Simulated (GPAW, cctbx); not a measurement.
# TiFe: what bonding does to one electron reflection, worked out

TiFe, Pm-3m (no. 221), a = 2.9602 Å, b = 2.9602 Å, c = 2.9602 Å, α = 90.00°, β = 90.00°, γ = 90.00°.

```csv
atom,mult.,x,y,z
Fe1,1,1/2,1/2,1/2
Ti1,1,0,0,0
```

The structure was built from the caesium chloride structure type, with a starting volume within about 10 % of a database entry's, and then relaxed; it need not be the stable form.

A DFT run (GPAW, PBE, 450 eV, 8×8×8 k-points, Fermi–Dirac width 0.1 eV, spin-polarised) gives the static X-ray structure factor of 011 as 33.306 e for the conventional cell; superposed free atoms give 33.468 e. **Problem.** Find the Fourier component V of the crystal potential and the two-beam extinction distance at 120 kV in both cases.

## Step 1: Geometry

The cell volume is Ω = 25.94 Å³ and d(011) = 2.0932 Å, so g = 1/d = 0.4777 Å⁻¹.

## Step 2: The nuclei

Electrons feel nuclei as well as electrons, so the nuclear charges are summed with the same phases.

Phase sums Σ exp(2πi h·x), turned so that the total is real and positive: Fe +1.000, Ti +1.000. Then F_Z = 26 × (+1.000) + 22 × (+1.000) = 48.00 e. The electron term has the same sign for this reflection.

## Step 3: Mott–Bethe

Poisson's equation, term by term, gives V = (e/4πε₀)(F_Z − F)/(πΩg²), with e/4πε₀ = 14.3996 V Å.

The prefactor is 14.3996 × 2.0932²/(π × 25.94) = 0.77422 V per electron. Free atoms: (48.00 − 33.468) × 0.77422 = 11.251 V. Crystal: (48.00 − 33.306) × 0.77422 = 11.376 V. F changes by -0.48 % and V by +1.1 %: the same 0.16 e is measured against F_Z − F = 14.5 e in place of F = 33.5 e.

## Step 4: Extinction distance

In the two-beam case ξ = 1/(λU) with U = 2γm₀eV/h², that is ξ = 150.41 V Å²/(γλV).

At 120 kV, λ = 0.03349 Å and γ = 1.2348. Free atoms: ξ = 323 Å. Crystal: ξ = 320 Å. The thickness fringes go as sin²(πt/ξ), so the two patterns slip by a quarter of a period when t|1/ξ₁ − 1/ξ₀| = 1/4, at t ≈ 725 nm. Thermal motion, absorption and many-beam coupling, left out here, change a real pattern.

## Step 5: Answer

V(011) is 11.38 V against 11.25 V, and ξ is 320 against 323 Å. Limits: static atoms, two beams.

Measured cost of the runs behind these results (TiFe), on shared hosts:

| program | run | level | atoms | k-mesh | cutoff | hardware | wall time |
| --- | --- | --- | --- | --- | --- | --- | --- |
| GPAW | relaxation | PBE, spin-polarised | 2 | 6×6×6 | 570 eV | 4 MPI ranks of Arm Neoverse N1 | 33 s |
| GPAW | SCF and density | PBE, spin-polarised | 2 | 8×8×8 | 450 eV | 4 MPI ranks of Arm Neoverse N1 | 18 s |
| cctbx | structure factors | – | – | – | – | 1 thread of Arm Neoverse N1 | 0.5 s |

Each time is that of one step. Some steps read the files of earlier runs, which need not all be listed here.

[Outputs are excerpts: Python notices, other lines and further rows are left out; steps that failed or that the build refused (PBEsol, TPSS) are not shown.]

[Logs are printed without paths, hosts, clocks, repeated set-up lines and the standing remarks that a program may print on its own settings, such as how far it seeks lower states.]
